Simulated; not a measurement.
## Gap series from Be(0001) / 3.5 Å vacuum / Be(0001)

Aim: how fast does the conductance fall with the vacuum gap, starting from Be(0001) / 3.5 Å vacuum / Be(0001)?

Calculated with an electronic-structure code; plane-wave DFT, r2SCAN, PAW files; density and current solved under bias between two reservoirs (Landauer), atoms on ideal sites.

Most raw output is cut from this account.

## 1. The structure

The cell holds 28 atoms: 28 Be. Cell: a = 2.287 Å, b = 2.287 Å, c = 64.083 Å, α = 90.0°, β = 90.0°, γ = 120.0°. It derives from Be. Regions: left lead, 14 atoms (14 Be); right lead, 14 atoms (14 Be). Vacuum lies along c.

## 2. The sweep at 3.5 Å

The density is solved on a 10×10 mesh with one point along the slab's normal, since vacuum closes the cell; the transmission takes a finer 22×22 mesh, because tunnelling weighs small parts of the zone. The current is taken at 300 K, and the energy step of 0.036 eV resolves that Fermi function; the density is filled with the wider smearing of 0.1 eV, which the coarser mesh needs. The outer part of each lead acts as a reservoir.

input.yaml reads:

```yaml
crystal:
  lattice:
    - [2.2866, 0.0, 0.0]
    - [-1.1433, 1.9802536883, 0.0]
    - [0.0, 0.0, 64.0829]
  atoms:
    - { symbol: Be, position: [0.3333333333, 0.6666666667, 0.1092335085] }
    - { symbol: Be, position: [0.6666666667, 0.3333333333, 0.137191825] }
    - { symbol: Be, position: [0.3333333333, 0.6666666667, 0.1651501415] }
    - { symbol: Be, position: [0.6666666667, 0.3333333333, 0.193108458] }
    - { symbol: Be, position: [0.3333333333, 0.6666666667, 0.2210667744] }
    - { symbol: Be, position: [0.6666666667, 0.3333333333, 0.2490250909] }
    - { symbol: Be, position: [0.3333333333, 0.6666666667, 0.2769834074] }
    - { symbol: Be, position: [0.6666666667, 0.3333333333, 0.3049417239] }
[... 16 atom lines left out ...]
    - { symbol: Be, position: [0.6666666667, 0.3333333333, 0.806891542] }
    - { symbol: Be, position: [0.3333333333, 0.6666666667, 0.8348498585] }
    - { symbol: Be, position: [0.6666666667, 0.3333333333, 0.862808175] }
    - { symbol: Be, position: [0.3333333333, 0.6666666667, 0.8907664915] }
kpoints:
  mp_grid: { grid: [10, 10, 1] }
hamiltonian:
  xc: r2scan
scf:
  occupations: { method: fermi_dirac, width: 0.1 }
  max_iter: 80
output:
  current_voltage:
    leads: [[6, 8], [20, 22]]
    bias: [0.25, 0.5, 1.0]
    kmesh: [22, 22]
    de: 0.036
    electrode_ends: [13, 14]
  write_potential: true
  write_density: true
  volumetric_format: npy
  elf: true
```

Run with:

```sh
> dft run input.yaml --threads 8 --pin off --max-ram 14336MiB --backend cpu --events-out ev --progress --plain --runs-dir out
```

Run time: 49 s. Hardware: 8 threads of Intel Xeon 6975P-C (Granite Rapids), shared host; peak memory 2.4 GiB.

This step gave:

```yaml
free_energy: -2611.1355 eV
energy_at_zero_smearing: -2611.0510 eV
fermi_energy: 4.932 eV
conductance_at_0_v: 5.31e13 S/m²
conductance_at_0_v_per_cell: 0.03102 G₀
current_at_0p25_v: 5.29e-7 A
voltage_drop_at_0p25_v: 0.1917 V
current_at_0p5_v: 8.40e-7 A
voltage_drop_at_0p5_v: 0.4267 V
current_at_1_v: 1.34e-6 A
voltage_drop_at_1_v: 0.8719 V
cell_area: 4.528 Å²
i_v_at_the_lowest_positive_bias_per_cell: 0.02730 G₀
```

Cell area 4.528 Å². Current through one cell, I against bias:

```csv
bias (V),"current through one cell, I (μA)"
0.000,0
0.250,0.529
0.500,0.840
1.000,1.34
```

Curves for up to five of the biases; the window between the two Fermi levels is ±V/2. The transmission per spin, zone mean by energy, zero at the mean Fermi level; read off at these points:

```csv
energy (eV),0 V,0.25 V,0.5 V,1 V
-0.792,-,-,-,0.0252
-0.720,-,-,-,0.0259
-0.648,-,-,-,0.0270
-0.612,-,-,-,0.0284
-0.540,-,-,0.0305,0.0352
-0.468,-,-,0.0313,0.0250
-0.396,-,0.0346,0.0350,0.0215
-0.360,-,0.0352,0.0385,0.0217
-0.288,0.0390,0.0397,0.0281,0.0212
-0.216,0.0447,0.0526,0.0248,0.0195
-0.144,0.0566,0.0317,0.0254,0.0147
-0.108,0.0332,0.0275,0.0252,0.0144
-0.036,0.0335,0.0282,0.0251,0.0145
0.000,0.0296,0.0282,0.0170,0.0143
0.036,0.0299,0.0275,0.0174,0.0138
0.108,0.0299,0.0224,0.0180,0.0138
0.144,0.0307,0.0198,0.0184,0.0137
0.216,0.0218,0.0210,0.0185,0.0202
0.288,0.0236,0.0223,0.0194,0.0166
0.360,-,0.0235,0.0188,0.0177
0.396,-,0.0252,0.0186,0.0162
0.468,-,-,0.0245,0.00794
0.540,-,-,0.0130,0.00827
0.612,-,-,-,0.0112
0.648,-,-,-,0.0108
0.720,-,-,-,0.00914
0.792,-,-,-,0.00934
```

Table of open channels of the leads at 0 V, zone mean by energy, zero at the Fermi level:

```csv
energy (eV),channels left,channels right
-0.288,0.248,0.248
-0.252,0.223,0.223
-0.216,0.223,0.223
-0.180,0.223,0.223
-0.144,0.223,0.223
-0.108,0.198,0.198
-0.072,0.198,0.198
-0.036,0.198,0.198
0.000,0.186,0.186
0.036,0.186,0.186
0.072,0.186,0.186
0.108,0.161,0.161
0.144,0.161,0.161
0.180,0.161,0.161
0.216,0.136,0.136
0.252,0.136,0.136
0.288,0.136,0.136
```

The Hartree potential energy less that at 0 V, planar mean by z:

```csv
z (Å),0.25 V (eV),0.5 V (eV),1 V (eV)
0,-0.00437,-0.0104,-0.0179
2,0.0409,0.0802,0.162
4,0.0862,0.170,0.340
6,0.121,0.239,0.475
8,0.121,0.239,0.477
10,0.121,0.238,0.474
12,0.119,0.236,0.470
14,0.117,0.232,0.462
16,0.112,0.226,0.451
18,0.106,0.219,0.440
20,0.100,0.213,0.430
22,0.0944,0.208,0.426
24,0.0925,0.208,0.429
26,0.0914,0.210,0.435
28,0.0896,0.214,0.445
30,0.0809,0.205,0.429
32,0.0138,0.0498,0.0817
34,-0.0461,-0.115,-0.249
36,-0.0809,-0.195,-0.393
38,-0.0829,-0.199,-0.413
40,-0.0917,-0.211,-0.436
42,-0.0947,-0.214,-0.436
44,-0.102,-0.222,-0.447
46,-0.109,-0.230,-0.463
48,-0.117,-0.242,-0.487
50,-0.123,-0.251,-0.505
52,-0.128,-0.258,-0.518
54,-0.129,-0.262,-0.523
56,-0.130,-0.262,-0.523
58,-0.129,-0.258,-0.512
60,-0.0960,-0.194,-0.382
62,-0.0514,-0.104,-0.205
```

Valence density in the ca plane at fractional y = 0.333, with atoms of Be within 0.2 Å of it. It is the smooth field of the valence electrons, not physical close to the nuclei.

Ten even steps from '0' (0.00 e/Å³) to '9' (0.28 e/Å³), each cell a mean:
```
99999878999999987899999987789998631000000000
99999647999999854799999985489999631000000000
99999526999999842799999984379999631000000000
99999657999999865899999986589999631000000000
99999888999999988899999988899998631000000000
88888888888888889888888889988888631000000000
88888888888888889888888889988888631000000000
88888888888888889888888889988898631000000000
```
Columns run along c (16.0 Å, from fractional 0.72 to 0.97 of the cell), rows up along a (2.3 Å). Atoms in or near the plane, at fractional coordinates: Be at (0.75, 0.67), Be at (0.81, 0.67), Be at (0.86, 0.67).

Electrostatic potential energy in the ca plane at fractional y = 0.333, with atoms of Be within 0.2 Å of it. With pseudopotentials it is smooth inside the atoms' cores, unlike the true potential.

Values in eV, 5 rows by 16 columns, each cell a mean:
```
  2  -3 -20   2   3 -14  -9   3   1 -22   2   4   9  10  10  10
  5  -7 -29   3   4 -23 -16   5  -1 -32   0   6   9  10  10  10
  2  -2 -18   2   2 -13  -7   2   1 -19   2   3   9  10  10  10
 -4   3   1   0  -2   2   3  -4   2   1   2  -3   8  10  10  10
 -4   3   1   0  -2   2   3  -3   2   1   2  -2   8  10  10  10
```
Columns run along c (16.0 Å, from fractional 0.72 to 0.97 of the cell; values clipped at the 3rd and 97th percentile), rows up along a (2.3 Å). Atoms in or near the plane, at fractional coordinates: Be at (0.75, 0.67), Be at (0.81, 0.67), Be at (0.86, 0.67).

ELF in the ca plane at fractional y = 0.333, with atoms of Be within 0.2 Å of it. It is the smooth field of the valence electrons, not physical close to the nuclei.

Ten even steps from '0' (0.00) to '9' (0.83), each cell a mean:
```
77776213677777521477777752147789986410000000
88885001688887400268888730027899986420000000
99884001589987300168998720027899987420000000
88885001688887400268888730037899986420000000
66776435776677643577667753357778886310000000
44567666764456766676445666676556775310000000
43467777763346777775335677776545665310000000
54567656765457765676546766666656775310000000
```
Columns run along c (16.0 Å, from fractional 0.72 to 0.97 of the cell), rows up along a (2.3 Å). Atoms in or near the plane, at fractional coordinates: Be at (0.75, 0.67), Be at (0.81, 0.67), Be at (0.86, 0.67).

I/V at 0.25 V is 0.02730 G0 per cell.

By hand: at 1 V the transmission averages 0.0172 per spin between −V/2 and V/2, so I ≈ G0 T V = 7.748×10⁻⁵ S × 0.0172 × 1 V = 1.3e-6 A, against 1.3e-6 A from the program's sum.

## 3. Gap of 4.5 Å, plane to plane

The electrodes are moved to 4.5 Å; the physical settings stay.

The cell differs from the one that the last finished run ended in (c 64.083 → 65.083 Å).

input.yaml reads:

```yaml
crystal:
  lattice:
    - [2.2866, 0.0, 0.0]
    - [-1.1433, 1.9802536883, 0.0]
    - [0.0, 0.0, 65.0829]
  atoms:
    - { symbol: Be, position: [0.3333333333, 0.6666666667, 0.1075551335] }
    - { symbol: Be, position: [0.6666666667, 0.3333333333, 0.13508387] }
    - { symbol: Be, position: [0.3333333333, 0.6666666667, 0.1626126064] }
    - { symbol: Be, position: [0.6666666667, 0.3333333333, 0.1901413428] }
    - { symbol: Be, position: [0.3333333333, 0.6666666667, 0.2176700792] }
    - { symbol: Be, position: [0.6666666667, 0.3333333333, 0.2451988157] }
    - { symbol: Be, position: [0.3333333333, 0.6666666667, 0.2727275521] }
    - { symbol: Be, position: [0.6666666667, 0.3333333333, 0.3002562885] }
[... 16 atom lines left out ...]
    - { symbol: Be, position: [0.6666666667, 0.3333333333, 0.8098586572] }
    - { symbol: Be, position: [0.3333333333, 0.6666666667, 0.8373873936] }
    - { symbol: Be, position: [0.6666666667, 0.3333333333, 0.86491613] }
    - { symbol: Be, position: [0.3333333333, 0.6666666667, 0.8924448665] }
kpoints:
  mp_grid: { grid: [10, 10, 1] }
hamiltonian:
  xc: r2scan
scf:
  occupations: { method: fermi_dirac, width: 0.1 }
  max_iter: 80
output:
  current_voltage:
    leads: [[6, 8], [20, 22]]
    bias: [0.25, 0.5, 1.0]
    kmesh: [22, 22]
    de: 0.036
    electrode_ends: [13, 14]
  write_potential: true
  write_density: true
  volumetric_format: npy
```

Run time: 46 s. Hardware: 8 threads; peak memory 2.4 GiB.

This step gave:

| Property | Result |
| --- | --- |
| free energy | -2611.0914 eV |
| energy at zero smearing | -2611.0092 eV |
| Fermi energy | 4.743 eV |
| conductance at 0 V | 3.23e12 S/m² |
| conductance at 0 V per cell | 0.001887 G₀ |
| current at 0.25 V | 2.88e-8 A |
| voltage drop at 0.25 V | 0.2342 V |
| current at 0.5 V | 4.27e-8 A |
| voltage drop at 0.5 V | 0.4823 V |
| current at 1 V | 7.33e-8 A |
| voltage drop at 1 V | 0.9829 V |
| I/V at the lowest positive bias, per cell | 0.001485 G₀ |

Cell area 4.528 Å². Current through one cell, I against bias:

```csv
bias (V),"current through one cell, I (nA)"
0.000,0
0.250,28.8
0.500,42.7
1.000,73.3
```

I/V at 0.25 V is 0.001485 G0 per cell, against 0.02730 at 3.5 Å. The conductance at 0 V is 1.3 times that: the 0 V transmission averaged over ±0.125 eV is 0.0019; the step from there to 0.0015 is the change of the transmission under bias.

## 4. Gap of 5.5 Å, plane to plane

The gap changes to 5.5 Å.

The cell differs from the one that the last finished run ended in (c 65.083 → 66.083 Å).

input.yaml reads:

```yaml
crystal:
  lattice:
    - [2.2866, 0.0, 0.0]
    - [-1.1433, 1.9802536883, 0.0]
    - [0.0, 0.0, 66.0829]
  atoms:
    - { symbol: Be, position: [0.3333333333, 0.6666666667, 0.1059275546] }
    - { symbol: Be, position: [0.6666666667, 0.3333333333, 0.1330397122] }
    - { symbol: Be, position: [0.3333333333, 0.6666666667, 0.1601518698] }
    - { symbol: Be, position: [0.6666666667, 0.3333333333, 0.1872640275] }
    - { symbol: Be, position: [0.3333333333, 0.6666666667, 0.2143761851] }
    - { symbol: Be, position: [0.6666666667, 0.3333333333, 0.2414883427] }
    - { symbol: Be, position: [0.3333333333, 0.6666666667, 0.2686005003] }
    - { symbol: Be, position: [0.6666666667, 0.3333333333, 0.2957126579] }
[... 16 atom lines left out ...]
    - { symbol: Be, position: [0.6666666667, 0.3333333333, 0.8127359725] }
    - { symbol: Be, position: [0.3333333333, 0.6666666667, 0.8398481302] }
    - { symbol: Be, position: [0.6666666667, 0.3333333333, 0.8669602878] }
    - { symbol: Be, position: [0.3333333333, 0.6666666667, 0.8940724454] }
kpoints:
  mp_grid: { grid: [10, 10, 1] }
hamiltonian:
  xc: r2scan
scf:
  occupations: { method: fermi_dirac, width: 0.1 }
  max_iter: 80
output:
  current_voltage:
    leads: [[6, 8], [20, 22]]
    bias: [0.25, 0.5, 1.0]
    kmesh: [22, 22]
    de: 0.036
    electrode_ends: [13, 14]
  write_potential: true
  write_density: true
  volumetric_format: npy
```

Run time: 46 s. Hardware: 8 threads; peak memory 2.4 GiB.

This step gave:

| Quantity | Value |
| --- | --- |
| free energy | -2611.0755 eV |
| energy at zero smearing | -2610.9944 eV |
| Fermi energy | 4.589 eV |
| conductance at 0 V | 1.60e11 S/m² |
| conductance at 0 V per cell | 9.36e-5 G₀ |
| current at 0.25 V | 1.36e-9 A |
| voltage drop at 0.25 V | 0.2467 V |
| current at 0.5 V | 1.95e-9 A |
| voltage drop at 0.5 V | 0.4963 V |
| current at 1 V | 3.55e-9 A |
| voltage drop at 1 V | 0.9943 V |
| I/V at the lowest positive bias, per cell | 7.01e-5 G₀ |

Cell area 4.528 Å². Table of current through one cell, I by bias:

```csv
bias (V),"current through one cell, I (nA)"
0.000,0
0.250,1.36
0.500,1.95
1.000,3.55
```

I/V at 0.25 V is 7.01e-5 G0 per cell, against 0.001485 at 4.5 Å. The conductance at 0 V is 1.3 times that: the 0 V transmission averaged over ±0.125 eV is 9.3e-5; the step from there to 7.0e-5 is the change of the transmission under bias.

## 5. The sweep at 6.5 Å, gap 6.5 A, plane to plane

The electrodes are moved to 6.5 Å; the physical settings stay.

The cell differs from the one that the last finished run ended in (c 66.083 → 67.083 Å).

input.yaml reads:

```yaml
crystal:
  lattice:
    - [2.2866, 0.0, 0.0]
    - [-1.1433, 1.9802536883, 0.0]
    - [0.0, 0.0, 67.0829]
  atoms:
    - { symbol: Be, position: [0.3333333333, 0.6666666667, 0.1043485001] }
    - { symbol: Be, position: [0.6666666667, 0.3333333333, 0.1310564988] }
    - { symbol: Be, position: [0.3333333333, 0.6666666667, 0.1577644974] }
    - { symbol: Be, position: [0.6666666667, 0.3333333333, 0.184472496] }
    - { symbol: Be, position: [0.3333333333, 0.6666666667, 0.2111804946] }
    - { symbol: Be, position: [0.6666666667, 0.3333333333, 0.2378884932] }
    - { symbol: Be, position: [0.3333333333, 0.6666666667, 0.2645964918] }
    - { symbol: Be, position: [0.6666666667, 0.3333333333, 0.2913044904] }
[... 16 atom lines left out ...]
    - { symbol: Be, position: [0.6666666667, 0.3333333333, 0.815527504] }
    - { symbol: Be, position: [0.3333333333, 0.6666666667, 0.8422355026] }
    - { symbol: Be, position: [0.6666666667, 0.3333333333, 0.8689435012] }
    - { symbol: Be, position: [0.3333333333, 0.6666666667, 0.8956514999] }
kpoints:
  mp_grid: { grid: [10, 10, 1] }
hamiltonian:
  xc: r2scan
scf:
  occupations: { method: fermi_dirac, width: 0.1 }
  max_iter: 80
output:
  current_voltage:
    leads: [[6, 8], [20, 22]]
    bias: [0.25, 0.5, 1.0]
    kmesh: [22, 22]
    de: 0.036
    electrode_ends: [13, 14]
  write_potential: true
  write_density: true
  volumetric_format: npy
```

Wall time 48 s (8 threads); peak memory 2.4 GiB.

This step gave:

```yaml
free_energy: -2611.0706 eV
energy_at_zero_smearing: -2610.9896 eV
fermi_energy: 4.440 eV
conductance_at_0_v: 6.89e9 S/m²
conductance_at_0_v_per_cell: 4.03e-6 G₀
current_at_0p25_v: 5.74e-11 A
voltage_drop_at_0p25_v: 0.2486 V
current_at_0p5_v: 8.04e-11 A
voltage_drop_at_0p5_v: 0.4973 V
current_at_1_v: 1.53e-10 A
voltage_drop_at_1_v: 0.9947 V
i_v_at_the_lowest_positive_bias_per_cell: 2.96e-6 G₀
```

Cell area 4.528 Å². Table of current through one cell, I by bias:

```csv
bias (V),"current through one cell, I (pA)"
0.000,0
0.250,57.4
0.500,80.4
1.000,153
```

I/V at 0.25 V is 2.96e-6 G0 per cell, against 7.01e-5 at 5.5 Å. The conductance at 0 V is 1.4 times that: the 0 V transmission averaged over ±0.125 eV is 4.0e-6; the step from there to 3.0e-6 is the change of the transmission under bias.

By hand for the two widest gaps: β = ln(7.0e-5/3.0e-6) / (6.5 − 5.5) Å = 3.16 Å⁻¹, and ħ²β²/8m = 0.9525 eV Å² × β² = 9.54 eV.

## 6. Cost and result by level

Times are for 8 threads of Intel Xeon 6975P-C (Granite Rapids), shared host. Results by setting:

```csv
no.,"gap (A, plane to plane)","I/V at the lowest positive bias, per cell (G₀)",current at 0.25 V (A),current at 0.5 V (A),time,memory (GiB)
1,3.5,0.02730,5.29e-7,8.40e-7,49 s,2.4
2,4.5,0.001485,2.88e-8,4.27e-8,46 s,2.4
3,5.5,7.01e-5,1.36e-9,1.95e-9,46 s,2.4
4,6.5,2.96e-6,5.74e-11,8.04e-11,48 s,2.4
```

The runs together. Table of transmission per spin at 0 V, zone mean by energy, zero at the Fermi level:

```csv
energy (eV),3.5,4.5,5.5,6.5
-0.288,0.0390,0.00198,9.3e-5,3.8e-6
-0.252,0.0414,0.00214,1.0e-4,4.1e-6
-0.216,0.0447,0.00239,1.1e-4,4.5e-6
-0.180,0.0496,0.00285,1.3e-4,5.3e-6
-0.144,0.0566,0.00412,1.9e-4,7.5e-6
-0.108,0.0332,0.00193,9.7e-5,4.2e-6
-0.072,0.0339,0.00207,1.0e-4,4.5e-6
-0.036,0.0335,0.00217,1.1e-4,4.8e-6
0.000,0.0296,0.00161,7.9e-5,3.4e-6
0.036,0.0299,0.00167,8.3e-5,3.6e-6
0.072,0.0301,0.00175,8.7e-5,3.8e-6
0.108,0.0299,0.00184,9.2e-5,4.0e-6
0.144,0.0307,0.00201,1.0e-4,4.4e-6
0.180,0.0298,0.00214,1.1e-4,4.8e-6
0.216,0.0218,9.7e-4,4.6e-5,1.9e-6
0.252,0.0226,9.9e-4,4.6e-5,1.9e-6
0.288,0.0236,0.00101,4.7e-5,2.0e-6
```

## 7. Outcome

- I/V at 0.25 V, gap 3.5 Å: 0.02730 G0 per cell
- I/V at 0.25 V, gap 4.5 Å: 0.001485 G0 per cell
- I/V at 0.25 V, gap 5.5 Å: 7.01e-5 G0 per cell
- I/V at 0.25 V, gap 6.5 Å: 2.96e-6 G0 per cell
- decay constant β over all gaps: 3.04 Å⁻¹
- decay constant β between the two widest gaps: 3.16 Å⁻¹
- apparent barrier ħ²β²/8m from the widest gaps: 9.54 eV

In words: Between the two widest gaps the current (at 0.25 V) falls by a factor of 24 per ångström (β = 3.2 Å⁻¹), an apparent barrier of 9.5 eV. The gaps are counted from plane to plane of nuclei. Over all gaps β is 3.0 Å⁻¹. That is more than any work function: where a lead has no states near the zone centre at the Fermi level, the current comes from states with a large wavevector along the surface, which adds ħ²k²/2m to the barrier. The conductance at 0 V is 1.3 times I/V at 4.5 Å, 1.3 times I/V at 5.5 Å and 1.4 times I/V at 6.5 Å. At 6.5 Å the 0 V transmission averaged over ±0.125 eV is 4.0e-6; the step from there to 3.0e-6 is the change of the transmission under bias. The decay is taken from the current. At 1 V the share of the bias that falls between the cuts in the two leads rises from 87 % at 3.5 Å to 99.5 % at 6.5 Å. On every other k-point the current at 6.5 Å differs by up to 42 % (at 0.25 V), so the mesh isn't converged.

[Logs are printed without paths, hosts, clocks, repeated set-up lines and the standing remarks that a program may print on its own settings, such as how far it seeks lower states.]

[Hosts, paths, dates, database ids (printed as entryN), source tags and the programs' standing remarks are cut or masked in the printed files.]
